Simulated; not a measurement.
## Stack of 1T-MgBr2 under alpha-Ga2Se3 ferroelectric layer, shifted by a third of the diagonal in a perpendicular field

What dipole does a perpendicular field induce in the stack of 1T-MgBr2 under alpha-Ga2Se3 ferroelectric layer, shifted by a third of the diagonal, and does the gap follow? A positive field points along +c.

Method: plane-wave DFT, PBEsol-D3(BJ), built-in PAW.

## 1. The starting structure

The cell holds 8 atoms: 2 Br, 1 Mg, 3 Se and 2 Ga. Cell: a = 3.860 Å, b = 3.860 Å, c = 55.396 Å, α = 90.0°, β = 90.0°, γ = 120.0°. Regions: layer 1: 1T-MgBr2, 3 atoms (2 Br and 1 Mg); layer 2: alpha-Ga2Se3 ferroelectric layer, 5 atoms (3 Se and 2 Ga). Vacuum lies along c.

Structure file:

```cif
data_structure
_symmetry_space_group_name_H-M 'P 1'
_symmetry_Int_Tables_number 1
_cell_length_a 3.8600
_cell_length_b 3.8600
_cell_length_c 55.3964
_cell_angle_alpha 90.000
_cell_angle_beta 90.000
_cell_angle_gamma 120.000
_cell_volume 714.80
loop_
_atom_site_label
_atom_site_type_symbol
_atom_site_fract_x
_atom_site_fract_y
_atom_site_fract_z
_atom_site_occupancy
Br1 Br 0.66667 0.33333 0.38992 1
Mg2 Mg 0.00000 0.00000 0.41227 1
Br3 Br 0.33333 0.66667 0.43462 1
Se4 Se 0.33333 0.66667 0.49148 1
Ga5 Ga 0.66667 0.33333 0.51386 1
Se6 Se 0.66667 0.33333 0.55754 1
Ga7 Ga 0.00000 0.00000 0.58752 1
Se8 Se 0.33333 0.66667 0.61008 1
```

## 2. Relaxation

The starting cell is a guess, so the in-plane lattice and the atoms are relaxed first, with the slab cut off from its images along the normal.

The input, input.yaml:

```yaml
crystal:
  lattice:
    - [3.86, 0.0, 0.0]
    - [-1.93, 3.3428580586, 0.0]
    - [0.0, 0.0, 55.3963608056]
  atoms:
    - { symbol: Br, position: [0.6666666667, 0.3333333333, 0.3899173102] }
    - { symbol: Mg, position: [0.0, 0.0, 0.4122672653] }
    - { symbol: Br, position: [0.3333333333, 0.6666666667, 0.4346172205] }
    - { symbol: Se, position: [0.3333333333, 0.6666666667, 0.4914801616] }
    - { symbol: Ga, position: [0.6666666667, 0.3333333333, 0.5138555671] }
    - { symbol: Se, position: [0.6666666667, 0.3333333333, 0.5575407472] }
    - { symbol: Ga, position: [0.0, 0.0, 0.5875180306] }
    - { symbol: Se, position: [0.3333333333, 0.6666666667, 0.6100826898] }
  periodic: [true, true, false]
kpoints:
  mp_grid: { grid: [12, 12, 1] }
hamiltonian:
  xc: pbesol
  dispersion: d3bj
scf:
  occupations: { method: fermi_dirac, width: 0.05 }
  convergence: { dr2_threshold: 1.0e-09 }
relax:
  f_tol: 0.004
  max_steps: 90
  cell: {}
output:
  write_potential: true
  write_density: true
  volumetric_format: npy
```

Launch:

```console
dft run input.yaml --threads 4 --pin off --max-ram 6144MiB --backend cpu --events-out ev --progress --plain --runs-dir out
```

Numbers of over 12 decimals in the logs are rounded to 6 here.

The program printed:

```text
Warning: relax.cell: scf.convergence.dr2_threshold = 1e-9 eV is looser than the 1.62377718695e-10 eV advised for a relaxation that steers and ends on the stress (1e-10 eV for each atom of the cell: 8, times the square of relax.cell.stress_2d_tol = 0.05 N/m over 22.2 Å (the atoms' height at the walk's start and 5 Å past either face), 2.253e-2 GPa, over a crystal's default 0.05). What an SCF threshold leaves in a stress goes as its square root, and in the free energy as the threshold itself, and one threshold admits the most on a small cell: [figures from the program's tests cut] Set scf.convergence.dr2_threshold to 1.62377718695e-10 eV or tighter. [rest of the remark cut]
Engine: dft, x86_64-unknown-linux-gnu
Pseudopotentials: kind: paw
Pseudopotential: Br, paw, valence charge 7, recommended cutoff 420 eV (normal), Br.paw
Pseudopotential: Mg, paw, valence charge 10, recommended cutoff 420 eV (normal), Mg.paw
Pseudopotential: Se, paw, valence charge 16, recommended cutoff 420 eV (normal), Se.paw
Pseudopotential: Ga, paw, valence charge 13, recommended cutoff 420 eV (normal), Ga.paw
Functional definition: PBEsol
  exchange = pbesol_x
  correlation = pbesol_c
Crystal: 8 atoms, lattice volume = 714.803 Å³
Basis set: ecut = 420 eV, 14045 PW (Γ), exchange–correlation on 54×54×750 points (8 copies of the dense FFT grid, shifted against one another)
Bands: 59, of which v1, the nominal top of the filled ones, is band 49 counted from 1 (48 counted from 0)
Symmetry: 6 space group operations
Space group: P3m1 (ITA 156), of the structure as read, at distance tolerance 8.9e-5 Å
k-points: 19 of 144 (time reversal used)
Non-local potential: Br, projectors of the file, l = 0: 2, l = 1: 2, l = 2: 2
Non-local potential: Mg, projectors of the file, l = 0: 3, l = 1: 2, l = 2: 1
Non-local potential: Se, projectors of the file, l = 0: 2, l = 1: 2, l = 2: 3, l = 3: 1
Non-local potential: Ga, projectors of the file, l = 0: 2, l = 1: 2, l = 2: 3, l = 3: 1
PAW form: soft (Blöchl's): semilocal exchange-correlation on the pseudo side does not see the compensation charge
PAW frozen core: Br, regenerated for the run's functional, and the local potential with it (the file was generated under x = pbe(κ = 0.804, μ = 0.219515), c = pbe(β = 0.066725))
PAW frozen core: Mg, regenerated for the run's functional, and the local potential with it (the file was generated under x = pbe(κ = 0.804, μ = 0.219515), c = pbe(β = 0.066725))
PAW frozen core: Se, regenerated for the run's functional, and the local potential with it (the file was generated under x = pbe(κ = 0.804, μ = 0.219515), c = pbe(β = 0.066725))
PAW frozen core: Ga, regenerated for the run's functional, and the local potential with it (the file was generated under x = pbe(κ = 0.804, μ = 0.219515), c = pbe(β = 0.066725))
PAW one-centre angular grid: Br, 110 points (default); XC on 64 Gauss nodes
PAW one-centre angular grid: Mg, 110 points (default); XC on 64 Gauss nodes
PAW one-centre angular grid: Se, 590 points (default); XC on 64 Gauss nodes
PAW one-centre angular grid: Ga, 590 points (default); XC on 64 Gauss nodes
Initial density: superposition of atomic densities (neutral atoms: chi_scale 0, normalization atom), corrected by the library's trained network
Initial wavefunctions: pseudopotential atomic-orbital guess
Functional: x = pbesol(κ = 0.804, μ = 0.123457), c = pbesol(β = 0.046)
SCF iter   1: F=—  HF=-31151.962797 eV  |F-HF|=—  |Δ(HF+E_count)|=         —  Δρ=1.55e-3  dr2=1.80e-1  ethr=1.77e-3  ⟨swp⟩=13.1  Hψ=6077  notcnv=0  defer=33
preconditioner: auto → Resta (q_TF=auto, 1.959 Å⁻¹)  ε∞=1.7  [insulator: Δε(μ)=1.051 eV  Ē_g=13.206 eV  σ=0.050 eV  W_gap=1.00  n_scr=88 (ndim 8)  ℏωp=10.8 eV  f_vac=0.717  D(μ)=0.00/eV (n_scr^D=0)  ε∞_Penn≈1.7  vacuum switching on, ρ_ref=1.3e-2 e/Å³]
SCF iter   2: F=—  HF=-31152.044366 eV  |F-HF|=—  |Δ(HF+E_count)|=   8.16e-2  Δρ=2.90e-3  dr2=1.33e0  ethr=1.84e-4  ⟨swp⟩=5.0  Hψ=2164  notcnv=0  defer=75  recentre
preconditioner: auto → LDOS  [insulator: Δε(μ)=0.335 eV  Ē_g=13.001 eV  σ=0.050 eV  W_gap=0.88  n_scr=88 (ndim 8)  ℏωp=10.8 eV  f_vac=0.717  D(μ)=0.06/eV (n_scr^D=2)  ε∞_Penn≈1.7  β→1.0]
SCF iter   3: F=—  HF=-31151.951225 eV  |F-HF|=—  |Δ(HF+E_count)|=   9.31e-2  Δρ=8.27e-4  dr2=4.45e-2  ethr=1.84e-4  ⟨swp⟩=4.0  Hψ=1665  notcnv=0  defer=67
SCF iter   4: F=—  HF=-31151.948528 eV  |F-HF|=—  |Δ(HF+E_count)|=   2.70e-3  Δρ=3.61e-4  dr2=6.54e-3  ethr=4.54e-5  ⟨swp⟩=2.1  Hψ=1510  notcnv=0  defer=70
SCF iter   5: F=—  HF=-31151.947625 eV  |F-HF|=—  |Δ(HF+E_count)|=   9.03e-4  Δρ=1.48e-4  dr2=2.42e-4  ethr=6.67e-6  ⟨swp⟩=2.6  Hψ=1488  notcnv=0  defer=70
SCF iter   6: F=—  HF=-31151.947610 eV  |F-HF|=—  |Δ(HF+E_count)|=   1.46e-5  Δρ=6.64e-5  dr2=5.73e-5  ethr=2.47e-7  ⟨swp⟩=3.0  Hψ=1942  notcnv=0  defer=70
SCF iter   7: F=—  HF=-31151.947626 eV  |F-HF|=—  |Δ(HF+E_count)|=   1.54e-5  Δρ=2.35e-5  dr2=8.96e-6  ethr=5.85e-8  ⟨swp⟩=2.6  Hψ=1943  notcnv=0  defer=70
SCF iter   8: F=—  HF=-31151.947632 eV  |F-HF|=—  |Δ(HF+E_count)|=   6.63e-6  Δρ=8.31e-6  dr2=8.35e-7  ethr=9.15e-9  ⟨swp⟩=2.9  Hψ=1792  notcnv=0  defer=70
SCF iter   9: F=—  HF=-31151.947604 eV  |F-HF|=—  |Δ(HF+E_count)|=   2.77e-5  Δρ=3.53e-6  dr2=3.52e-7  ethr=8.52e-10  ⟨swp⟩=2.8  Hψ=2118  notcnv=0  defer=71
SCF iter  10: F=—  HF=-31151.947604 eV  |F-HF|=—  |Δ(HF+E_count)|=   3.46e-8  Δρ=1.50e-6  dr2=1.79e-8  ethr=3.59e-10  ⟨swp⟩=3.1  Hψ=1546  notcnv=0  defer=71
SCF iter  11: F=—  HF=-31151.947604 eV  |F-HF|=—  |Δ(HF+E_count)|=   9.52e-9  Δρ=6.38e-7  dr2=5.12e-9  ethr=1.82e-11  ⟨swp⟩=3.1  Hψ=2298  notcnv=0  defer=72
SCF iter  12: F=-31151.947604 eV  HF=-31151.947604 eV  |F-HF|=2.20e-9  |Δ(HF+E_count)|=   3.79e-9  Δρ=1.97e-7  dr2=3.67e-10  ethr=1.02e-12  ⟨swp⟩=9.0  Hψ=8301  notcnv=0
SCF 1 converged in 12 iterations: F = -31151.947604 eV  dr2 = 3.67e-10
  greatest PAW one-centre occupation: 1.000 electrons in one spin orbital (limit 2), on the Mg atom at site 1 (counted from 0), in its partial waves of l = 0
relax step   1: F+E_penalty+E_count = -31151.94760448 eV  Δ(F+E_penalty+E_count) = +0.000e0 eV  max|allowed force component| = 1.663e0 eV/Å  Δτ_max = 0.0000 Å  P = -2.847 N/m  Ω = 714.803 Å³  fix = [c, alpha, beta]  reactions: c +0.000 N/m  (12 SCF iters, accepted)
Crystal: 8 atoms, lattice volume = 707.215 Å³
Basis set: ecut = 420 eV, 13793 PW (Γ), exchange–correlation on 54×54×750 points (8 copies of the dense FFT grid, shifted against one another)
Initial density: handed on by an earlier stage of this run
Initial wavefunctions: those handed on with the density
[...]
relax step   6: F+E_penalty+E_count = -31152.74977388 eV  Δ(F+E_penalty+E_count) = -1.422e-3 eV  max|allowed force component| = 2.598e-2 eV/Å  Δτ_max = 0.0121 Å  P = +0.006 N/m  Ω = 670.699 Å³  energy of the carried Pulay correction = +1.727e-3 eV  fix = [c, alpha, beta]  reactions: c +0.000 N/m  (8 SCF iters, accepted)
[...]
relax step   7: F+E_penalty+E_count = -31152.74980184 eV  Δ(F+E_penalty+E_count) = -2.797e-5 eV  max|allowed force component| = 4.554e-3 eV/Å  Δτ_max = 0.0013 Å  P = +0.003 N/m  Ω = 670.626 Å³  energy of the carried Pulay correction = +1.730e-3 eV  fix = [c, alpha, beta]  reactions: c +0.000 N/m  (7 SCF iters, accepted)
[...]
relax step   8: F+E_penalty+E_count = -31152.74980220 eV  Δ(F+E_penalty+E_count) = -3.564e-7 eV  max|allowed force component| = 1.425e-4 eV/Å  Δτ_max = 0.0004 Å  P = +0.000 N/m  Ω = 670.657 Å³  energy of the carried Pulay correction = +1.729e-3 eV  fix = [c, alpha, beta]  reactions: c +0.000 N/m  (6 SCF iters, accepted)
Basis set: ecut = 420 eV, 13193 PW (Γ), exchange–correlation on 50×50×750 points (8 copies of the dense FFT grid, shifted against one another)
Initial wavefunctions: pseudopotential atomic-orbital guess (no wavefunctions were taken with the density)
iter 1 solved again at ethr=4.09e-6 eV; its pass at ethr=3.10e-3 eV (dr2=4.00e-3 eV) is discarded
SCF iter   1: F=—  HF=-31152.747960 eV  |F-HF|=—  |Δ(HF+E_count)|=         —  Δρ=3.07e-5  dr2=1.66e-6  ethr=4.09e-6  ⟨swp⟩=4.9  Hψ=10266  notcnv=0  defer=1
eigensolver tolerance schedule: the retry pair's looser diagonalisation over-reported the residual by 2412.70 of it (diagonalisation noise at an unbounded share of the residual, at the tolerance the schedule requests for it); recorded, not acted on — ethr = c·dr2/N_el stays at c = 1.0e-1
preconditioner: auto → Resta (q_TF=auto, 1.980 Å⁻¹)  ε∞=1.7  [insulator: Δε(μ)=1.093 eV  Ē_g=13.363 eV  σ=0.050 eV  W_gap=1.00  n_scr=76 (ndim 8)  ℏωp=11.1 eV  f_vac=0.706  D(μ)=0.00/eV (n_scr^D=0)  ε∞_Penn≈1.7  vacuum switching on, ρ_ref=1.3e-2 e/Å³]
SCF iter   2: F=—  HF=-31152.747962 eV  |F-HF|=—  |Δ(HF+E_count)|=   1.11e-6  Δρ=2.29e-5  dr2=1.33e-6  ethr=1.69e-9  ⟨swp⟩=5.1  Hψ=3546  notcnv=0
SCF iter   3: F=—  HF=-31152.747962 eV  |F-HF|=—  |Δ(HF+E_count)|=   5.14e-7  Δρ=4.18e-6  dr2=5.37e-7  ethr=1.36e-9  ⟨swp⟩=2.0  Hψ=1662  notcnv=0
SCF iter   4: F=—  HF=-31152.747962 eV  |F-HF|=—  |Δ(HF+E_count)|=   8.29e-8  Δρ=4.11e-6  dr2=2.31e-6  ethr=5.48e-10  ⟨swp⟩=3.0  Hψ=1873  notcnv=0  recentre
SCF iter   5: F=—  HF=-31152.747962 eV  |F-HF|=—  |Δ(HF+E_count)|=   1.92e-7  Δρ=1.46e-6  dr2=5.07e-8  ethr=5.48e-10  ⟨swp⟩=2.0  Hψ=1213  notcnv=0
SCF iter   6: F=—  HF=-31152.747962 eV  |F-HF|=—  |Δ(HF+E_count)|=   4.01e-9  Δρ=4.36e-7  dr2=2.17e-9  ethr=5.18e-11  ⟨swp⟩=2.1  Hψ=1570  notcnv=0
SCF iter   7: F=-31152.747962 eV  HF=-31152.747962 eV  |F-HF|=9.24e-10  |Δ(HF+E_count)|=  7.28e-12  Δρ=1.69e-7  dr2=1.00e-10  ethr=1.02e-12  ⟨swp⟩=17.5  Hψ=9256  notcnv=0
SCF 9 converged in 7 iterations: F = -31152.747962 eV  dr2 = 1.00e-10
relax step   9: F+E_penalty+E_count = -31152.74796195 eV  Δ(F+E_penalty+E_count) = +1.840e-3 eV  max|allowed force component| = 2.058e-4 eV/Å  Δτ_max = 0.0000 Å  P = +0.003 N/m  Ω = 670.657 Å³  fix = [c, alpha, beta]  reactions: c +0.000 N/m  stress off target by 3.13e-3 N/m on what of the cell is left free  SCF on the basis re-selected at this cell (its energy is not comparable with the rows above)  (7 SCF iters)
basis re-selected at this cell: Δ(F+E_penalty+E_count) = +1.840e-3 eV, ΔP = +0.003 N/m vs the last step (what re-selecting the basis moved, of the pressure what is left beyond the Pulay correction that the steps carried, after the strain that the cell walked since its last selection, with what the two solves' SCF thresholds leave and, on support functions, any second-order correction that the steps lacked; it is no measure of the basis error at this ecutwfc). The dense FFT grid was sized anew with the basis: this SCF ran on 25×25×375 points, the steps before it on 27×27×375, so part of this shift can come from that change (see relax.cell in the input reference). [rest of the remark cut]
WARN: The output density's exchange-correlation potential varies sharply where the density is thin. Do not read a vacuum level from v_tot or v_xc, or from such a field of the output density. On a cell that repeats whose density bears no net charge and no dipole along the vacuum's axis use v_es (v_loc + v_h of the components); under efield.dipole_correction with no amplitude use v_es + v_field, which holds any externa [...]
SCF converged after 7 iterations
Free energy (F): -31152.747962 eV
Harris-Foulkes:  -31152.747962 eV  (|F-HF|=9.24e-10)
Internal energy: -31152.747960 eV  (E = F + TS)
E sigma→0 (E₀):  -31152.747961 eV
Entropy (-TS):   -0.000002 eV (-0.000 meV/atom)
Fermi energy:    -4.792299 eV
--- Per-component energies (eV) ---
  E_band       = -2900.399494
  E_kinetic    = 933.850042
  E_local      = -665316.570102  (includes V_loc(G=0)·N_el)
  E_nonlocal   = -685.323836
  E_hartree    = 331525.498495
  E_xc         = -999.887525
  E_vxc        = -656.892931  (∫ρ·V_xc dr)
  E_paw        = -14193.665200  (= ΣΔE_a)
  E_vpaw       = -226.455633  (= ΣTr[D̂ρ^β])
  E_aug_tail   = -0.002029  (compensation charges beyond the density's cutoff)
  E_ewald      = 317580.172245
  E_disp       = -1.814759  (pairwise vdW)
  E_core_change = 4.994710  (= ΣΔE_core)
  E_smearing   = -0.000002  (= −TS)
  E_closure    = -0.000000  (closes the sum)
  Σ components = -31152.747962   (vs F -31152.747962, Δ=0.00e0)
--- Forces (eV/Å), atoms counted from 1 ---
  atom   1  Br     0.00000000    -0.00000000    -0.00020555
  atom   2  Mg     0.00000000     0.00000000     0.00006699
  atom   3  Br     0.00000000     0.00000000     0.00009867
  atom   4  Se     0.00000000    -0.00000000    -0.00020476
  atom   5  Ga     0.00000000     0.00000000     0.00000655
  atom   6  Se    -0.00000000    -0.00000000     0.00020079
  atom   7  Ga     0.00000000     0.00000000    -0.00014510
  atom   8  Se     0.00000000     0.00000000     0.00018409
  max |Σ_I F_I| component: 1.66e-6 eV/Å
--- 2D stress c σ (N/m, compression-positive) ---
        0.003128      -0.000000      -0.000000
       -0.000000       0.003128      -0.000000
       -0.000000      -0.000000       0.000000
  P = ½ c Tr σ = 0.0031 N/m
--- Band table (eV; the first three rows and the last of 19) ---
  k-point 0: bands = [... 45 lower, -5.7210, -5.7210, -5.5781, -5.5781, -4.2709, -3.1951, -2.8303, -1.8384, ... 6 higher]
  k-point 1: bands = [... 45 lower, -6.3966, -6.0507, -5.8266, -5.4085, -3.7984, -2.7721, -2.5410, -1.5237, ... 6 higher]
  k-point 2: bands = [... 45 lower, -6.7569, -6.5118, -6.3749, -5.3636, -3.3021, -2.5654, -1.9834, -1.6056, ... 6 higher]
  k-point 18: bands = [... 45 lower, -8.4351, -7.8812, -7.5281, -5.9745, -3.5130, -2.8891, -1.6184, -1.1671, ... 6 higher]
  the weakly bound empty levels are not read free of the cell's end (no_gap_told)
--- Relaxed structure (8 steps of the walk, 8 accepted, 1 SCFs on fresh bases) ---
  F+E_penalty+E_count = -31152.74796195 eV   max|allowed force component| = 2.058e-4 eV/Å   (the final SCF, on the basis selected at the relaxed cell)
  cell:  # Å, volume = 670.6574 Å³
    - [3.738905, 0.0, 0]
    - [-1.869452, 3.237987, 0]
    - [0, 0, 55.3963608056]
  atoms:
    - { symbol: Br, position: [0.666667, 0.333333, 0.377811] }
    - { symbol: Mg, position: [0, 0, 0.405348] }
    - { symbol: Br, position: [0.333333, 0.666667, 0.432824] }
    - { symbol: Se, position: [0.333333, 0.666667, 0.498750] }
    - { symbol: Ga, position: [0.666667, 0.333333, 0.519453] }
    - { symbol: Se, position: [0.666667, 0.333333, 0.561336] }
    - { symbol: Ga, position: [0, 0, 0.589616] }
    - { symbol: Se, position: [0.333333, 0.666667, 0.612140] }
```

Run time: 1.8 min. Hardware: 4 threads of AMD EPYC 9R14 (Zen 4), shared host; peak memory 1.6 GiB.

Step by step:

```csv
step,energy less that of the first step (eV),largest force component (eV/Å),volume (Å³)
1,0.0000,1.6633,714.80
2,-0.5389,0.5443,707.21
3,-0.7371,0.1942,690.93
4,-0.7955,0.1441,674.41
5,-0.8007,0.0744,672.72
6,-0.8022,0.0260,670.70
7,-0.8022,0.0046,670.63
8,-0.8022,0.0001,670.66
9*,-0.8004,0.0002,670.66
```

Relaxation steps marked * repeat the geometry before them on a plane-wave basis chosen anew for their cell, so energy and pressure can jump there.

The run keeps the 6 symmetry operations that it works with, so distortions that break them were not tested.

```csv
cell as run,before,after,change
a (Å),3.860,3.739,-3.1 %
b (Å),3.860,3.739,-3.1 %
```

The atoms that moved most (Å, along periodic axes as changes of fractional coordinates times the final cell, across vacuum about the mean position):

```csv
atom,dx,dy,dz,length
Br1,0.000,0.000,-0.671,0.671
Se4,0.000,0.000,0.403,0.403
Mg2,0.000,0.000,-0.383,0.383
Ga5,0.000,0.000,0.310,0.310
Se6,0.000,0.000,0.210,0.210
Ga7,0.000,0.000,0.116,0.116
Se8,0.000,0.000,0.114,0.114
Br3,0.000,0.000,-0.099,0.099
```

The lattice constant a goes from 3.860 to 3.739 Å.

(Part 1 of 3 ends here.)

[Logs are printed without paths, hosts, clocks, repeated set-up lines and the standing remarks that a program may print on its own settings, such as how far it seeks lower states.]

[Hosts, paths, dates, database ids (printed as entryN), source tags and the programs' standing remarks are cut or masked in the printed files.]

[Maps of the electrostatic potential energy from the program leave out the sawtooth potential of an applied field or a dipole correction, so their vacuum need not be flat; planar profiles and work functions include it.]
